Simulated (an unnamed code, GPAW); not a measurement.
# Geometry or basis: what sets the conductance of an In chain with a Cu atom bridging one bond, part 2 of 4

Aim: the conductance of an In chain with a Cu atom bridging one bond after relaxation, and whether geometry, basis or functional moves it most.

GPAW 26.7.0 and the unnamed code; unnamed-code plane waves; relaxation of the junction with the lead ends held (the session's first sound run).

So far. Step 2 (Relaxing the atoms): The relaxation lowered the energy of the cell by 0.260 eV.

**3. Plane-wave reference (PBE)**

Plane waves give the reference curve, free of the bias of atom-centred orbitals.

This step: unnamed-code plane waves; Landauer transmission by layers, zero bias (unnamed code).

Contents of input.yaml:

```yaml
crystal:
  lattice:
    - [9.0, 0.0, 0.0]
    - [0.0, 9.0, 0.0]
    - [0.0, 0.0, 35.6]
  atoms:
    - { symbol: In, position: [0.5, 0.5, 0.0414325843] }
    - { symbol: In, position: [0.5, 0.5, 0.1242977528] }
    - { symbol: In, position: [0.5, 0.5, 0.2071629213] }
    - { symbol: In, position: [0.5, 0.5, 0.2900280899] }
    - { symbol: In, position: [0.5505828477, 0.4245363028, 0.3744749567] }
    - { symbol: In, position: [0.4889406767, 0.5345399107, 0.4573740244] }
    - { symbol: Cu, position: [0.7223607233, 0.4939296502, 0.4998090405] }
    - { symbol: In, position: [0.4873036358, 0.4628025325, 0.5421206592] }
    - { symbol: In, position: [0.5535763499, 0.571214065, 0.6252056531] }
    - { symbol: In, position: [0.5, 0.5, 0.7099719101] }
    - { symbol: In, position: [0.5, 0.5, 0.7928370787] }
    - { symbol: In, position: [0.5, 0.5, 0.8757022472] }
    - { symbol: In, position: [0.5, 0.5, 0.9585674157] }
kpoints:
  mp_grid: { grid: [1, 1, 2] }
hamiltonian:
  xc: pbe
scf:
  occupations: { method: fermi_dirac, width: 0.1 }
output:
  transmission:
    leads: [[0, 1]]
    e_range: [-2, 2]
    de: 0.025
    kmesh: [1, 1]
    reduced_basis: true
  write_potential: true
  write_density: true
  volumetric_format: npy
  elf: true
```

On the command line:

```bash
> dft run input.yaml --threads 4 --pin off --max-ram 8192MiB --backend cpu --events-out ev --progress --plain --runs-dir out
```

Numbers of over 12 decimals in the logs are rounded to 6 here.

The program printed:

```text
[...]
Crystal: 13 atoms, lattice volume = 2883.600 Å³
Basis set: ecut = 420 eV, 56259 PW (Γ)
Bands: 105, of which v1, the nominal top of the filled ones, is band 88 counted from 1 (87 counted from 0)
Symmetry: 1 space group operations
[...]
k-points: 2
[...]
SCF iter   1: F=—  HF=-73784.405131 eV  |F-HF|=—  |Δ(HF+E_count)|=         —  Δρ=1.46e-3  dr2=1.18e0  ethr=1.77e-3  ⟨swp⟩=6.5  Hψ=762  notcnv=0
[...]
SCF iter  11: F=-73784.360500 eV  HF=-73784.360500 eV  |F-HF|=4.09e-8  |Δ(HF+E_count)|=   2.12e-9  Δρ=1.16e-6  dr2=6.05e-8  ethr=5.71e-11  ⟨swp⟩=6.5  Hψ=564  notcnv=0
SCF 1 converged in 11 iterations: F = -73784.360500 eV  dr2 = 6.05e-8
[...]
transmission: 45 of 270 steps passed
transmission: 90 of 270 steps passed
[...]
transmission: 270 of 270 steps passed
WARN: The output density's exchange-correlation potential varies sharply where the density is thin. Do not read a vacuum level from v_tot or v_xc, or from such a field of the output density. On a cell that repeats whose density bears no net charge and no dipole along the vacuum's axis use v_es (v_loc + v_h of the components); under efield.dipole_correction with no amplitude use v_es + v_field, which holds any externa [...]
SCF converged after 11 iterations
Free energy (F): -73784.360500 eV
[...]
Internal energy: -73783.573726 eV  (E = F + TS)
E sigma→0 (E₀):  -73783.967113 eV
Entropy (-TS):   -0.786773 eV (-60.521 meV/atom)
Fermi energy:    -1.813928 eV
[...]
--- Band table (eV) ---
  k-point 0: bands = [... 84 lower, -2.0384, -1.9507, -1.9470, -1.8572, -1.7104, -1.6120, -1.5934, -1.5117, ... 13 higher]
  k-point 1: bands = [... 84 lower, -1.9619, -1.9519, -1.8235, -1.8220, -1.7610, -1.7415, -1.5470, -1.4003, ... 13 higher]
--- Transmission ---
  basis      : 717 plane waves across, 45 finite elements along
  points     : 1, standing for a mesh of 1 x 1
  filling    : by the input's occupations and mesh, since the crystals that have channels conduct as metals do. If one of these is a semiconductor, that mesh has misplaced its level
  energies   : 161 from -2.000000 to 2.000000 eV about the Fermi level, 0.025000 eV apart; the leads are filled to 0.000000 eV, and channels, transmission and decay are at 0.000000 eV
  crystal 0  : In1, at the sites [0, 1], period 2.9500 Å, over 23.60 Å; its Hamiltonian steps by up to 21.8 meV
    offset         : up to 0.0000 Å between an atom of the period and one for which it stands
    filled         : 26.7 meV over the level at which it is neutral
    channels       : 3.000000e0 a spin
    conductance    : 2.8681e14 S/m² at 300 K; may be off by some 0.0 % by where its bands' edges are placed, 0.1 % from the distance to neutral
  junction   : crystal 0 to crystal 0, 0.00 to 32.65 Å
    transmission   : 1.294725e0 a spin
    error estimate : 4.041021e-4 a spin from the reduction of the transverse basis, at the most 2.469440e-3 at 1.925000 eV
    conductance    : 1.2327e14 S/m² at 300 K (1.2328e14 on every other energy)
    error estimate : 0.0 % from the energy spacing and 0.0 % from band edges of the leads and from resonances (wavevectors taken as independent; lower de), 0.1 % from the reduction of the transverse basis, 6.3 % from the steps of its leads' Hamiltonians or their offsets (lay more layers), 4.0 % from the distance to neutral
    resistance     : 4.6262e-3 Ω µm² beyond half of each lead's own
```

Run time: 1.8 min. Hardware: 4 threads of Intel Xeon Platinum 8259CL at 2.50GHz (Skylake/Cascade Lake), shared host; peak memory 3.6 GiB.

This step gave:

- free energy: -73784.3605 eV
- lead level: 0 eV from the Fermi level
- transmission at the Fermi level (one spin): 1.295
- open channels of the lead at the Fermi level (one spin): 3
- step of the potential along the lead: 21.8 meV
- offset of the lead: 0 Å
- filling of the lead less its bulk value, in size: 26.7 meV
- conductance: 1.289 G₀

One spin. Table of transmission, zone mean by energy, zero at the Fermi level:

```tsv
energy (eV)	transmission, zone mean
-2.000	0.144
-1.900	0
-1.800	0
-1.700	0
-1.600	0
-1.500	0
-1.400	0
-1.300	0
-1.200	7.1e-6
-1.100	0.0361
-1.000	0.0896
-0.900	0.133
-0.800	0.171
-0.700	0.208
-0.600	0.254
-0.500	0.326
-0.400	0.461
-0.300	0.754
-0.200	0.942
-0.100	1.08
0.000	1.29
0.100	1.46
0.200	1.62
0.300	1.80
0.400	2.00
0.500	2.21
0.600	2.41
0.700	2.56
0.800	2.64
0.900	2.66
1.000	2.65
1.100	2.61
1.200	2.57
1.300	2.52
1.400	2.48
1.500	2.42
1.600	1.96
1.700	2.45
1.800	2.58
1.900	2.64
1.950	2.66
2.000	2.61
```

One spin. Table of open channels, zone mean by energy, zero at the Fermi level:

```tsv
energy (eV)	open channels, zone mean
-2.000	1
-1.900	0
-1.800	0
-1.700	0
-1.600	0
-1.500	0
-1.400	0
-1.300	0
-1.200	1
-1.100	1
-1.000	1
-0.900	1
-0.800	1
-0.700	1
-0.600	1
-0.500	1
-0.400	1
-0.300	1
-0.200	1
-0.100	3
0.000	3
0.100	3
0.200	3
0.300	3
0.400	3
0.500	3
0.600	3
0.700	3
0.800	3
0.900	3
1.000	3
1.100	3
1.200	3
1.300	3
1.400	3
1.500	3
1.600	3
1.700	3
1.800	3
1.900	3
2.000	3
```

Crystal 0, spin -, k parallel (0, 0); distinct values, listed up to 1.5 1/Å. The Im kz of the slowest decaying states by energy, zero at the Fermi level:

```tsv
energy (eV)	decay 1 (Å⁻¹)	decay 2 (Å⁻¹)	decay 3 (Å⁻¹)	decay 4 (Å⁻¹)
-2.000	0.628	0.629	1.10	1.22
-1.800	0.0357	0.595	0.595	1.08
-1.600	0.0399	0.559	0.559	1.05
-1.400	0.0313	0.519	0.520	1.03
-1.200	0.476	0.476	0.999	1.13
-1.000	0.428	0.428	0.972	1.11
-0.800	0.373	0.373	0.944	1.08
-0.600	0.308	0.308	0.915	1.06
-0.400	0.222	0.223	0.885	1.03
-0.200	0.0608	0.0616	0.854	1.01
0.000	0.822	0.979	1.10	1.10
0.200	0.789	0.952	1.08	1.08
0.400	0.754	0.923	1.05	1.05
0.600	0.717	0.894	1.03	1.03
0.800	0.679	0.864	1.01	1.01
1.000	0.638	0.832	0.982	0.982
1.200	0.595	0.800	0.957	0.957
1.400	0.548	0.766	0.931	0.931
1.600	0.496	0.730	0.903	0.904
1.800	0.439	0.693	0.872	0.876
2.000	0.374	0.653	0.841	0.847
```

Crystal 0, spin -, k parallel (0, 0). Re kz of states that move upwards against energy, zero at the Fermi level:

```tsv
energy (eV)	channel 1 (Å⁻¹)	channel 2 (Å⁻¹)	channel 3 (Å⁻¹)
-2.000	1.06	-	-
-1.900	-	-	-
-1.800	-	-	-
-1.700	-	-	-
-1.600	-	-	-
-1.500	-	-	-
-1.400	-	-	-
-1.300	-	-	-
-1.200	-1.04	-	-
-1.100	-1.03	-	-
-1.000	-1.01	-	-
-0.900	-1.000	-	-
-0.800	-0.989	-	-
-0.700	-0.977	-	-
-0.600	-0.967	-	-
-0.500	-0.956	-	-
-0.400	-0.946	-	-
-0.300	-0.936	-	-
-0.200	-0.926	-	-
-0.100	-0.916	0.139	0.139
0.000	-0.907	0.206	0.207
0.100	-0.897	0.257	0.257
0.200	-0.888	0.299	0.299
0.300	-0.878	0.336	0.337
0.400	-0.869	0.370	0.370
0.500	-0.860	0.401	0.401
0.600	-0.851	0.430	0.431
0.700	-0.842	0.458	0.458
0.800	-0.833	0.484	0.484
0.900	-0.824	0.509	0.509
1.000	-0.815	0.533	0.533
1.100	-0.806	0.556	0.556
1.200	-0.797	0.578	0.578
1.300	-0.788	0.600	0.600
1.400	-0.780	0.621	0.621
1.500	-0.771	0.641	0.641
1.600	-0.763	0.661	0.661
1.700	-0.754	0.681	0.681
1.800	-0.746	0.700	0.700
1.900	-0.737	0.719	0.720
2.000	-0.729	0.738	0.738
```

The electrostatic potential energy of an electron (with the applied field's), less the Fermi level, planar mean oscillates, so the rows of the table below give means over windows of 2.97 Å about each position, cut where the curve ends. Its maxima inside the range that stand out by 2 % of the span (Å: eV): 3.0: 3.28, 5.9: 3.28, 8.9: 3.23, 11.9: 3.16, 14.8: 3.22, 17.1: 2.26, 18.4: 2.26, 20.8: 3.21, 23.7: 3.16, 26.7: 3.22, 29.7: 3.28, 32.6: 3.28. Its minima: 1.5: 1.56, 4.5: 1.56, 7.4: 1.55, 10.4: 1.47, 13.3: 1.39, 16.3: 1.62, 17.8: 1.93, 19.3: 1.62, 22.2: 1.38, 25.2: 1.47, 28.2: 1.55, 31.1: 1.56, 34.1: 1.56.

Table of electrostatic potential energy of an electron (with the applied field's), less the Fermi level, planar mean by z; means over each step:

z (Å), electrostatic potential energy of an electron (with the applied field's), less the Fermi level, planar mean (eV) and a bar from the least value:
```
     1.49       2.48 ##############################
     4.46       2.49 ##############################
     7.42       2.47 ############################
    10.39       2.39 ###################
    13.36       2.34 ##############
    16.33       2.22 
    19.30       2.25 ##
    22.27       2.34 #############
    25.24       2.39 ###################
    28.21       2.47 ############################
    31.18       2.49 ##############################
    34.15       2.43 ########################
```

The valence density, planar mean oscillates, so the rows of the table below give means over windows of 2.97 Å about each position, cut where the curve ends. Its maxima inside the range that stand out by 2 % of the span (Å: e/Å³): 1.5: 0.144, 4.5: 0.144, 7.4: 0.144, 10.4: 0.143, 13.3: 0.144, 16.3: 0.147, 17.8: 0.340, 19.3: 0.147, 22.2: 0.144, 25.2: 0.143, 28.2: 0.144, 31.1: 0.144, 34.1: 0.144. Its minima: 3.0: 0.0116, 5.9: 0.0118, 8.9: 0.0119, 11.9: 0.0111, 14.8: 0.0114, 17.1: 0.0506, 18.5: 0.0510, 20.8: 0.0113, 23.7: 0.0109, 26.7: 0.0119, 29.7: 0.0118, 32.6: 0.0116.

The valence density, planar mean by z; means over each step:

```tsv
z (Å)	valence density, planar mean (e/Å³)
1.49	0.0541
4.46	0.0541
7.42	0.0542
10.39	0.0540
13.36	0.0537
16.33	0.0964
19.30	0.0909
22.27	0.0537
25.24	0.0540
28.21	0.0542
31.18	0.0541
34.15	0.0570
```

Valence density in the ca plane at fractional y = 0.494, with atoms of In and Cu within 0.2 Å of it. It is the smooth field of the valence electrons, not physical close to the nuclei.

Ten steps, logarithmic in the rise over the least value, from '0' (0 e/Å³) to '9' (49 e/Å³), each cell a mean:
```
00000000000000000000000000000000000000000000
00000000000000000000000000000000000000000000
00000000000000000000000000000000000000000000
00000000000000000000000000000000000000000000
00000000000000000000001232100000000000000000
00000000000000000000002686200000000000000000
00000000000000000000003897300000000000000000
00000000000000000000002675200000000000000000
00000000000111000000001222100000000111000000
00122100001332100001111111111100001222100001
01355310012342100023321000134310001233100013
12466410001332100135542001245531001222100024
02465410000111000135542001246531000111000014
01233210000000000023321000134320000000000012
00011000000000000001110000011100000000000000
00000000000000000000000000000000000000000000
00000000000000000000000000000000000000000000
00000000000000000000000000000000000000000000
00000000000000000000000000000000000000000000
00000000000000000000000000000000000000000000
00000000000000000000000000000000000000000000
00000000000000000000000000000000000000000000
00000000000000000000000000000000000000000000
00000000000000000000000000000000000000000000
```
Columns run along c (16.0 Å, from fractional 0.25 to 0.70 of the cell), rows up along a (9.0 Å). Atoms in or near the plane, at fractional coordinates: In at (0.29, 0.50), Cu at (0.50, 0.72).

ELF in the ca plane at fractional y = 0.494, with atoms of In and Cu within 0.2 Å of it. It is the smooth field of the valence electrons, not physical close to the nuclei.

Values, 13 rows by 16 columns, each cell a mean:
```
0.00 0.00 0.00 0.00 0.00 0.00 0.03 0.14 0.18 0.18 0.11 0.01 0.00 0.00 0.00 0.00
0.03 0.03 0.02 0.03 0.03 0.01 0.06 0.20 0.18 0.19 0.19 0.04 0.02 0.03 0.03 0.02
0.10 0.10 0.08 0.12 0.17 0.08 0.09 0.21 0.22 0.19 0.21 0.06 0.10 0.17 0.11 0.08
0.23 0.27 0.22 0.29 0.33 0.25 0.15 0.25 0.48 0.35 0.26 0.13 0.29 0.33 0.27 0.23
0.34 0.30 0.37 0.33 0.29 0.35 0.28 0.29 0.25 0.25 0.29 0.29 0.34 0.29 0.35 0.36
0.31 0.19 0.36 0.32 0.25 0.35 0.31 0.24 0.28 0.27 0.23 0.35 0.32 0.28 0.36 0.32
0.27 0.03 0.34 0.32 0.28 0.37 0.29 0.09 0.30 0.25 0.06 0.35 0.33 0.28 0.37 0.27
0.34 0.26 0.39 0.30 0.25 0.36 0.36 0.26 0.38 0.34 0.25 0.40 0.32 0.25 0.34 0.36
0.36 0.38 0.40 0.17 0.13 0.21 0.49 0.44 0.49 0.48 0.45 0.48 0.17 0.11 0.21 0.43
0.21 0.31 0.24 0.07 0.03 0.07 0.36 0.48 0.36 0.41 0.51 0.32 0.05 0.03 0.09 0.28
0.08 0.11 0.08 0.02 0.01 0.02 0.10 0.17 0.10 0.13 0.19 0.09 0.01 0.01 0.03 0.10
0.02 0.02 0.01 0.00 0.00 0.00 0.00 0.00 0.00 0.00 0.00 0.00 0.00 0.00 0.01 0.02
0.00 0.00 0.00 0.00 0.00 0.00 0.00 0.01 0.03 0.02 0.00 0.00 0.00 0.00 0.00 0.00
```
Columns run along c (16.0 Å, from fractional 0.25 to 0.70 of the cell), rows up along a (9.0 Å). Atoms in or near the plane, at fractional coordinates: In at (0.29, 0.50), Cu at (0.50, 0.72).

Electrostatic potential energy in the ca plane at fractional y = 0.494, with atoms of In and Cu within 0.2 Å of it. With pseudopotentials it is smooth inside the atoms' cores, unlike the true potential.

Values in eV, 13 rows by 16 columns, each cell a mean:
```
  2   2   2   2   2   2   2   2   1   1   2   2   2   2   2   2
  2   2   2   1   1   2   2   1  -1   0   2   2   2   1   1   2
  2   1   1   1   1   1   2   0 -21 -15   1   2   1   1   1   1
  1   1   1   0  -1   1   1  -1 -36 -28   0   1   0  -1   1   1
 -2  -6  -1  -4 -13  -2   0  -3 -18 -14  -3   0  -4 -12  -2  -2
-13 -34  -8 -11 -35  -7  -9 -26  -6 -10 -27  -5 -11 -30  -5 -14
-20 -41 -14  -7 -23  -5 -19 -40 -11 -20 -41 -12  -7 -19  -3 -22
 -8 -25  -5  -1  -4  -1  -9 -25  -4 -10 -28  -5  -1  -3   0  -9
  0  -2   0   1   0   1   0  -2   1   0  -3   0   1   1   1   0
  1   1   1   1   1   1   1   1   2   2   1   1   1   1   1   1
  2   2   2   2   2   2   2   2   2   2   2   2   2   2   2   2
  2   2   2   2   2   2   2   2   2   2   2   2   2   2   2   2
  2   2   2   2   2   2   2   2   2   2   2   2   2   2   2   2
```
Columns run along c (16.0 Å, from fractional 0.25 to 0.70 of the cell; values clipped at the 3rd and 97th percentile), rows up along a (9.0 Å). Atoms in or near the plane, at fractional coordinates: In at (0.29, 0.50), Cu at (0.50, 0.72).

The largest of the program's own error estimates on the conductance is 6.3 %. T at the Fermi level is 1.29 of 3 open channels a spin.

[end of part 2 of 4]

[Logs are printed without paths, hosts, clocks, repeated set-up lines and the standing remarks that a program may print on its own settings, such as how far it seeks lower states.]

[Hosts, paths, dates, database ids (printed as entryN), source tags and the programs' standing remarks are cut or masked in the printed files.]
